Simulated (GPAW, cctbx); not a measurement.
## HgTe under hydrostatic strain (PBE): the 111 structure factor

Question: how do the X-ray and electron structure factors of 111 follow the lattice constant, and does the bonding part keep its size?

HgTe (F-43m, 8 atoms in the cube) is run at 7 fixed lattice constants; settings at the smallest: PBE, 600 eV, 6×6×6 k-points, Fermi–Dirac width 0.02 eV. All densities: GPAW, PBE, all-electron density rebuilt from PAW, static atoms, no spin–orbit coupling; “free” means superposed spherical PBE atoms. F and V are absolute values.

```
 a (Å)   d (Å)  F free (e)  F crystal (e)  ΔF (e)  V free (V)  V crystal (V)  Δρ at the bond midpoint (e/Å³)
6.3936  3.6913      346.03         345.97   -0.07       8.651          8.648                           +0.06
6.5801  3.7990      347.61         347.53   -0.08       8.036          8.037                           +0.06
6.6600  3.8452      348.26         348.17   -0.09       7.790          7.793                           +0.05
6.7466  3.8952      348.94         348.84   -0.10       7.534          7.539                           +0.05
6.8332  3.9451      349.60         349.49   -0.11       7.289          7.296                           +0.05
6.9264  3.9990      350.29         350.17   -0.12       7.037          7.045                           +0.05
```

**Problem.** Fit |V(111)| of the crystal against a and predict it at a = 6.4935 Å.

Take x = a − 6.7. Least squares by hand for |V| = A + B·x, n = 6: Σx = -0.06010, Σy = 46.3580, Σx² = 0.181028, Σxy = -1.0070. B = (nΣxy − ΣxΣy)/(nΣx² − (Σx)²) = -3.0074, A = (Σy − BΣx)/n = 7.6962. Residuals: +0.030, -0.020, -0.024, -0.017, 0.000, +0.030 V.

At x = -0.2065 the line gives 8.317 V.

A parabola through the same points has an x² coefficient of +0.7553 (r.m.s. residual 0.001, against 0.022 for the line) and gives 8.315 V.

The withheld run gives 8.314 V: the line misses by +0.003 and the parabola by +0.001 V, on a range of 1.603 V across the series. The line's close hit is chance: its residuals are curved and cross zero near this point. Its full row: a (Å) 6.4935, d (Å) 3.7490, F free (e) 346.89, F crystal (e) 346.81, ΔF (e) -0.08, V free (V) 8.315, V crystal (V) 8.314, Δρ at the bond midpoint (e/Å³) +0.06.

|V| falls by 0.200 V, or 2.6 %, for each per cent of expansion. The bonding part ΔF goes from -0.07 e at the smallest cell to -0.12 e at the largest, so it grows as the cell expands. In V it is worth 0.0 to +0.1 %.

Wall times in the study that this comes from, which may hold more runs than are used here (HgTe), on shared hosts:

| program | run | level | atoms | k-mesh | cutoff | hardware | runs | wall time |
| --- | --- | --- | --- | --- | --- | --- | --- | --- |
| GPAW | SCF and density | PBE | 2 | 6×6×6 | 600 eV | 4 MPI ranks of Arm Neoverse N1 | 7 | 13 to 15 s each |
| cctbx | structure factors | – | – | – | – | 1 thread of Arm Neoverse N1 | 7 | 0.46 to 0.57 s each |

Each time is that of one step. Some steps read the files of earlier runs, which need not all be listed here.

[Logs are printed without paths, hosts, clocks, repeated set-up lines and the standing remarks that a program may print on its own settings, such as how far it seeks lower states.]
